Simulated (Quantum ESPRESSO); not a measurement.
# Ta(100) under a row of overlayers, part 3 of 11

Aim: how a monolayer of each of several elements shifts the work function of Ta(100).

Quantum ESPRESSO 7.5; plane-wave DFT, PBE, GBRV ultrasoft pseudopotentials.

So far. Step 4 (Self-consistent run, clean face): Inside the slab this potential holds the local part of the pseudopotentials, which can be repulsive at the nuclei; only its value in the vacuum has a meaning of its own. Step 5 (Projected density of states, clean face): The atomic orbitals miss 0.1 % of the occupied states; for empty states the projections can miss much more.

### Step 6. Relaxing the ions, N overlayer

System of this step: Ta(100), 5 layers, one monolayer of N on top sites. The cell holds 6 atoms: 5 Ta and 1 N. Cell: a = 3.310 Å, b = 3.310 Å, c = 25.620 Å, α = 90.0°, β = 90.0°, γ = 90.0°. It derives from Ta. Vacuum lies along c.

N.relax.in reads:

```
&control
  prefix = 'N.relax'
  outdir = './out'
  pseudo_dir = './pseudo'
  nstep = 40
  forc_conv_thr = 0.001
  calculation = 'relax'
/
&system
  ibrav = 0
  nat = 6
  ntyp = 2
  ecutwfc = 40
  ecutrho = 200
  occupations = 'smearing'
  smearing = 'mv'
  degauss = 0.02
/
&electrons
  conv_thr = 1e-07
  mixing_beta = 0.4
  electron_maxstep = 120
  mixing_mode = 'local-TF'
/
&ions
/
ATOMIC_SPECIES
  Ta  180.9479  ta_pbe_v1.uspp.F.UPF
  N   14.0070  n_pbe_v1.2.uspp.F.UPF
CELL_PARAMETERS angstrom
  3.31000000000000 0.00000000000000 0.00000000000000
  0.00000000000000 3.31000000000000 0.00000000000000
  0.00000000000000 0.00000000000000 25.62000000000000
ATOMIC_POSITIONS crystal
  Ta  0.000000000000 0.000000000000 0.323965651835 0 0 0
  Ta  0.500000000000 0.500000000000 0.388563622170 0 0 0
  Ta  0.000000000000 0.000000000000 0.453161592506 0 0 0
  Ta  0.500000000000 0.500000000000 0.517759562842
  Ta  0.000000000000 0.000000000000 0.582357533177
  N   0.000000000000 0.000000000000 0.676424668228
K_POINTS automatic
  8 8 1 0 0 0
```

Started as:

```sh
OMP_NUM_THREADS=1 mpirun -n 4 pw.x -nk 4 -in N.relax.in > N.relax.out
```

What it wrote:

```text
[banner, memory and clock lines left out]
Program PWSCF v.7.5 starts
[...]
Message from routine setup:
[...]
number of electrons       =        70.00
     number of Kohn-Sham states=           42
     kinetic-energy cutoff     =      40.0000  Ry
     charge density cutoff     =     200.0000  Ry
[...]
number of k points=    15  Marzari-Vanderbilt smearing, width (Ry)=  0.0200
[...]
Dense  grid:    90381 G-vectors     FFT dimensions: (  30,  30, 225)
[...]
negative rho (up, down):  4.733E-01 0.000E+00
     Starting wfcs are   69 randomized atomic wfcs
[...]
negative rho (up, down):  4.781E-01 0.000E+00
[...]
estimated scf accuracy    <       4.25519154 Ry
[...]
negative rho (up, down):  4.803E-01 0.000E+00
[...]
estimated scf accuracy    <       2.93918513 Ry
[...]
negative rho (up, down):  4.898E-01 0.000E+00
[...]
estimated scf accuracy    <       1.09829021 Ry
[...]
negative rho (up, down):  4.873E-01 0.000E+00
[...]
estimated scf accuracy    <       0.95088357 Ry
[...]
negative rho (up, down):  4.891E-01 0.000E+00
[...]
estimated scf accuracy    <       0.19979610 Ry
[...]
negative rho (up, down):  4.943E-01 0.000E+00
[...]
estimated scf accuracy    <       0.92739104 Ry
[...]
negative rho (up, down):  4.936E-01 0.000E+00
[...]
estimated scf accuracy    <       0.35489709 Ry
[...]
negative rho (up, down):  4.923E-01 0.000E+00
[...]
estimated scf accuracy    <       0.02494756 Ry
[...]
negative rho (up, down):  4.926E-01 0.000E+00
[...]
estimated scf accuracy    <       0.01389040 Ry
[...]
negative rho (up, down):  4.917E-01 0.000E+00
[...]
estimated scf accuracy    <       0.00901630 Ry
[...]
negative rho (up, down):  4.917E-01 0.000E+00
[...]
estimated scf accuracy    <       0.00475795 Ry
[...]
negative rho (up, down):  4.911E-01 0.000E+00
[...]
estimated scf accuracy    <       0.00284586 Ry
[...]
negative rho (up, down):  4.918E-01 0.000E+00
[...]
estimated scf accuracy    <       0.01664816 Ry
[...]
negative rho (up, down):  4.923E-01 0.000E+00
[...]
estimated scf accuracy    <       0.00038730 Ry
[...]
negative rho (up, down):  4.933E-01 0.000E+00
[...]
estimated scf accuracy    <       0.00219910 Ry
[...]
negative rho (up, down):  4.939E-01 0.000E+00
[...]
estimated scf accuracy    <       0.00124461 Ry
[...]
negative rho (up, down):  4.927E-01 0.000E+00
[...]
estimated scf accuracy    <       0.00012615 Ry
[...]
negative rho (up, down):  4.926E-01 0.000E+00
[...]
estimated scf accuracy    <       0.00010383 Ry
[...]
negative rho (up, down):  4.925E-01 0.000E+00
[...]
estimated scf accuracy    <       0.00000487 Ry
[...]
negative rho (up, down):  4.923E-01 0.000E+00
[...]
estimated scf accuracy    <       0.00000491 Ry
[...]
negative rho (up, down):  4.923E-01 0.000E+00
[...]
estimated scf accuracy    <       0.00000132 Ry
[...]
negative rho (up, down):  4.923E-01 0.000E+00
[...]
estimated scf accuracy    <       0.00000080 Ry
[...]
negative rho (up, down):  4.923E-01 0.000E+00
[...]
the Fermi energy is     2.4685 ev
!    total energy              =    -728.96689210 Ry
     estimated scf accuracy    <       0.00000009 Ry
     smearing contrib. (-TS)   =      -0.00118594 Ry
     internal energy E=F+TS    =    -728.96570616 Ry
[...]
one-electron contribution =   -5213.93463432 Ry
     hartree contribution      =    2602.42321293 Ry
     xc contribution           =    -215.60504213 Ry
     ewald contribution        =    2098.15075737 Ry
     convergence has been achieved in  23 iterations
     negative rho (up, down):  4.923E-01 0.000E+00
[...]
Total force =     0.213387     Total SCF correction =     0.000936
[...]
negative rho (up, down):  4.894E-01 0.000E+00
[...]
negative rho (up, down):  4.892E-01 0.000E+00
[...]
estimated scf accuracy    <       0.69734015 Ry
[...]
negative rho (up, down):  4.893E-01 0.000E+00
[...]
estimated scf accuracy    <       0.83218643 Ry
[...]
negative rho (up, down):  4.894E-01 0.000E+00
[...]
estimated scf accuracy    <       0.01994913 Ry
[...]
negative rho (up, down):  4.895E-01 0.000E+00
[...]
estimated scf accuracy    <       0.00987072 Ry
[...]
negative rho (up, down):  4.896E-01 0.000E+00
[...]
estimated scf accuracy    <       0.00024224 Ry
[...]
negative rho (up, down):  4.896E-01 0.000E+00
[...]
estimated scf accuracy    <       0.00014274 Ry
[...]
negative rho (up, down):  4.896E-01 0.000E+00
[...]
estimated scf accuracy    <       0.00017458 Ry
[...]
negative rho (up, down):  4.896E-01 0.000E+00
[...]
estimated scf accuracy    <       0.00001658 Ry
[...]
negative rho (up, down):  4.896E-01 0.000E+00
[...]
estimated scf accuracy    <       0.00000302 Ry
[...]
negative rho (up, down):  4.896E-01 0.000E+00
[...]
estimated scf accuracy    <       0.00000296 Ry
[...]
negative rho (up, down):  4.896E-01 0.000E+00
[...]
estimated scf accuracy    <       0.00000166 Ry
[...]
negative rho (up, down):  4.896E-01 0.000E+00
[...]
estimated scf accuracy    <       0.00000093 Ry
[...]
negative rho (up, down):  4.895E-01 0.000E+00
[...]
estimated scf accuracy    <       0.00000046 Ry
[...]
negative rho (up, down):  4.895E-01 0.000E+00
[...]
estimated scf accuracy    <       0.00000011 Ry
[...]
negative rho (up, down):  4.895E-01 0.000E+00
[...]
estimated scf accuracy    <       0.00000013 Ry
[...]
negative rho (up, down):  4.895E-01 0.000E+00
[...]
the Fermi energy is     2.4281 ev
!    total energy              =    -729.01468507 Ry
     estimated scf accuracy    <          8.5E-09 Ry
     smearing contrib. (-TS)   =      -0.00111921 Ry
     internal energy E=F+TS    =    -729.01356586 Ry
[...]
one-electron contribution =   -5194.80307224 Ry
     hartree contribution      =    2592.77784984 Ry
     xc contribution           =    -215.61329526 Ry
     ewald contribution        =    2088.62495179 Ry
     convergence has been achieved in  16 iterations
     negative rho (up, down):  4.895E-01 0.000E+00
[...]
Total force =     0.232699     Total SCF correction =     0.000236
[...]
WARNING: bfgs curvature condition failed, Theta= 0.734
[...]
negative rho (up, down):  4.888E-01 0.000E+00
[...]
negative rho (up, down):  4.885E-01 0.000E+00
[...]
estimated scf accuracy    <       1.16030864 Ry
[...]
estimated scf accuracy    <       0.00058623 Ry
[...]
negative rho (up, down):  4.892E-01 0.000E+00
[...]
estimated scf accuracy    <       0.00163199 Ry
[...]
negative rho (up, down):  4.893E-01 0.000E+00
[...]
estimated scf accuracy    <       0.00014104 Ry
[...]
negative rho (up, down):  4.895E-01 0.000E+00
[...]
estimated scf accuracy    <       0.00000557 Ry
[...]
negative rho (up, down):  4.896E-01 0.000E+00
[...]
estimated scf accuracy    <       0.00001676 Ry
[...]
negative rho (up, down):  4.898E-01 0.000E+00
[...]
estimated scf accuracy    <       0.00000144 Ry
[...]
negative rho (up, down):  4.898E-01 0.000E+00
[...]
estimated scf accuracy    <       0.00000075 Ry
[...]
negative rho (up, down):  4.899E-01 0.000E+00
[...]
estimated scf accuracy    <       0.00000030 Ry
[...]
negative rho (up, down):  4.899E-01 0.000E+00
[...]
estimated scf accuracy    <       0.00000020 Ry
[...]
negative rho (up, down):  4.899E-01 0.000E+00
[...]
the Fermi energy is     2.4582 ev
!    total energy              =    -729.10449526 Ry
     estimated scf accuracy    <       0.00000002 Ry
     smearing contrib. (-TS)   =      -0.00168397 Ry
     internal energy E=F+TS    =    -729.10281129 Ry
[...]
one-electron contribution =   -5132.11979325 Ry
     hartree contribution      =    2561.79565618 Ry
     xc contribution           =    -216.08829528 Ry
     ewald contribution        =    2057.30962106 Ry
     convergence has been achieved in  16 iterations
     negative rho (up, down):  4.899E-01 0.000E+00
[...]
Total force =     0.437035     Total SCF correction =     0.000068
[...]
negative rho (up, down):  4.903E-01 0.000E+00
[...]
negative rho (up, down):  4.905E-01 0.000E+00
[...]
estimated scf accuracy    <       1.10432836 Ry
[...]
negative rho (up, down):  4.900E-01 0.000E+00
[...]
estimated scf accuracy    <       0.35976572 Ry
[...]
negative rho (up, down):  4.901E-01 0.000E+00
[...]
estimated scf accuracy    <       0.06871572 Ry
[...]
negative rho (up, down):  4.904E-01 0.000E+00
[...]
estimated scf accuracy    <       0.01443825 Ry
[...]
negative rho (up, down):  4.907E-01 0.000E+00
[...]
estimated scf accuracy    <       0.01911715 Ry
[...]
negative rho (up, down):  4.912E-01 0.000E+00
[...]
estimated scf accuracy    <       0.01010466 Ry
[...]
negative rho (up, down):  4.912E-01 0.000E+00
[...]
estimated scf accuracy    <       0.00044503 Ry
[...]
negative rho (up, down):  4.913E-01 0.000E+00
[...]
estimated scf accuracy    <       0.00013395 Ry
[...]
negative rho (up, down):  4.912E-01 0.000E+00
[...]
estimated scf accuracy    <       0.00063454 Ry
[...]
negative rho (up, down):  4.910E-01 0.000E+00
[...]
estimated scf accuracy    <       0.00008737 Ry
[...]
negative rho (up, down):  4.906E-01 0.000E+00
[...]
estimated scf accuracy    <       0.00006734 Ry
[...]
negative rho (up, down):  4.905E-01 0.000E+00
[...]
estimated scf accuracy    <       0.00000885 Ry
[...]
negative rho (up, down):  4.903E-01 0.000E+00
[...]
estimated scf accuracy    <       0.00000173 Ry
[...]
negative rho (up, down):  4.903E-01 0.000E+00
[...]
estimated scf accuracy    <       0.00000258 Ry
[...]
negative rho (up, down):  4.903E-01 0.000E+00
[...]
estimated scf accuracy    <       0.00000021 Ry
[...]
negative rho (up, down):  4.903E-01 0.000E+00
[...]
the Fermi energy is     2.3824 ev
!    total energy              =    -729.14064272 Ry
     estimated scf accuracy    <       0.00000004 Ry
     smearing contrib. (-TS)   =       0.00023822 Ry
     internal energy E=F+TS    =    -729.14088094 Ry
[...]
one-electron contribution =   -5144.83506796 Ry
     hartree contribution      =    2567.93093502 Ry
     xc contribution           =    -215.87919561 Ry
     ewald contribution        =    2063.64244760 Ry
     convergence has been achieved in  16 iterations
     negative rho (up, down):  4.903E-01 0.000E+00
[...]
Total force =     0.032469     Total SCF correction =     0.000605
[...]
negative rho (up, down):  4.919E-01 0.000E+00
[...]
negative rho (up, down):  4.918E-01 0.000E+00
[...]
estimated scf accuracy    <       0.00700015 Ry
[...]
negative rho (up, down):  4.918E-01 0.000E+00
[...]
the Fermi energy is     2.3911 ev
!    total energy              =    -729.14198030 Ry
     estimated scf accuracy    <          1.2E-09 Ry
     smearing contrib. (-TS)   =      -0.00047564 Ry
     internal energy E=F+TS    =    -729.14150466 Ry
[...]
one-electron contribution =   -5158.90833402 Ry
     hartree contribution      =    2575.00096270 Ry
     xc contribution           =    -215.90136868 Ry
     ewald contribution        =    2070.66723535 Ry
     convergence has been achieved in  12 iterations
     negative rho (up, down):  4.908E-01 0.000E+00
[...]
Total force =     0.005785     Total SCF correction =     0.000064
[...]
negative rho (up, down):  4.907E-01 0.000E+00
[...]
negative rho (up, down):  4.906E-01 0.000E+00
[...]
estimated scf accuracy    <       0.00026939 Ry
[...]
negative rho (up, down):  4.906E-01 0.000E+00
[...]
estimated scf accuracy    <       0.00019353 Ry
[...]
negative rho (up, down):  4.906E-01 0.000E+00
[...]
estimated scf accuracy    <       0.00002170 Ry
[...]
negative rho (up, down):  4.906E-01 0.000E+00
[...]
estimated scf accuracy    <       0.00000149 Ry
[...]
negative rho (up, down):  4.906E-01 0.000E+00
[...]
estimated scf accuracy    <       0.00000037 Ry
[...]
negative rho (up, down):  4.906E-01 0.000E+00
[...]
estimated scf accuracy    <       0.00000044 Ry
[...]
negative rho (up, down):  4.906E-01 0.000E+00
[...]
estimated scf accuracy    <       0.00000004 Ry
[...]
negative rho (up, down):  4.906E-01 0.000E+00
[...]
estimated scf accuracy    <       0.00000002 Ry
[...]
negative rho (up, down):  4.906E-01 0.000E+00
[...]
estimated scf accuracy    <          9.9E-09 Ry
[...]
negative rho (up, down):  4.906E-01 0.000E+00
[...]
estimated scf accuracy    <          3.9E-09 Ry
[...]
negative rho (up, down):  4.906E-01 0.000E+00
[...]
the Fermi energy is     2.3910 ev
!    total energy              =    -729.14202982 Ry
     estimated scf accuracy    <          7.7E-10 Ry
     smearing contrib. (-TS)   =      -0.00049616 Ry
     internal energy E=F+TS    =    -729.14153366 Ry
[...]
one-electron contribution =   -5162.82966583 Ry
     hartree contribution      =    2576.96414804 Ry
     xc contribution           =    -215.90381828 Ry
     ewald contribution        =    2072.62780241 Ry
     convergence has been achieved in  11 iterations
     negative rho (up, down):  4.906E-01 0.000E+00
[...]
Total force =     0.006217     Total SCF correction =     0.000087
[...]
negative rho (up, down):  4.910E-01 0.000E+00
[...]
negative rho (up, down):  4.910E-01 0.000E+00
[...]
estimated scf accuracy    <       0.00067552 Ry
[...]
negative rho (up, down):  4.910E-01 0.000E+00
[...]
estimated scf accuracy    <       0.00053918 Ry
[...]
negative rho (up, down):  4.910E-01 0.000E+00
[...]
estimated scf accuracy    <       0.00004638 Ry
[...]
negative rho (up, down):  4.909E-01 0.000E+00
[...]
estimated scf accuracy    <       0.00000421 Ry
[...]
negative rho (up, down):  4.909E-01 0.000E+00
[...]
estimated scf accuracy    <       0.00000146 Ry
[...]
negative rho (up, down):  4.909E-01 0.000E+00
[...]
estimated scf accuracy    <       0.00000028 Ry
[...]
negative rho (up, down):  4.909E-01 0.000E+00
[...]
estimated scf accuracy    <       0.00000007 Ry
[...]
negative rho (up, down):  4.909E-01 0.000E+00
[...]
estimated scf accuracy    <       0.00000003 Ry
[...]
negative rho (up, down):  4.910E-01 0.000E+00
[...]
```

The job ended after 14 min (4 MPI ranks of Arm Neoverse V1, shared host; peak memory 1 GiB; 54 min of CPU time).

Relaxation path:

```csv
step,energy less that of the first step (eV),largest force (eV/Å)
1,0.0000,3.9692
2,-0.6503,4.3856
3,-1.3933,4.4465
4,-2.3007,2.1055
5,-1.8722,8.0502
6,-2.3640,0.6950
7,-2.3719,0.3837
8,-2.3758,0.3362
9,-2.3792,0.2310
10,-2.3817,0.0887
11,-2.3822,0.1183
12,-2.3829,0.1346
13,-2.3840,0.1433
14,-2.3856,0.1401
15,-2.3875,0.1127
16,-2.3886,0.0519
17,-2.3887,0.0274
18,-2.3887,0.0040
```

The atoms that moved most (Å):

```
atom     dx     dy      dz  length
  N6  0.000  0.000  -0.439   0.439
 Ta5  0.000  0.000   0.214   0.214
 Ta4  0.000  0.000   0.030   0.030
```

The relaxed structure:

```xyz
6
Lattice="3.3100 0.0000 0.0000 0.0000 3.3100 0.0000 0.0000 0.0000 25.6200" Properties=species:S:1:pos:R:3
Ta    0.0000    0.0000    8.3000
Ta    1.6550    1.6550    9.9550
Ta    0.0000    0.0000   11.6100
Ta    1.6550    1.6550   13.2947
Ta    0.0000    0.0000   15.1337
N     0.0000    0.0000   16.8912
```

The relaxation lowers the energy by 398 meV an atom. On the free atoms the largest force ends at 0.004 eV/Å.

Read from the output:

| Item | Value |
| --- | --- |
| free energy | -9920.4886 eV |
| Fermi energy | 2.389 eV |

(Part 3 of 11 ends here.)

[Logs are printed without paths, hosts, clocks, repeated set-up lines and the standing remarks that a program may print on its own settings, such as how far it seeks lower states.]

[Hosts, paths, dates, database ids (printed as entryN), source tags and the programs' standing remarks are cut or masked in the printed files.]

[Maps of the electrostatic potential energy from the unnamed code leave out the sawtooth potential of an applied field or a dipole correction, so their vacuum need not be flat; planar profiles and work functions include it.]
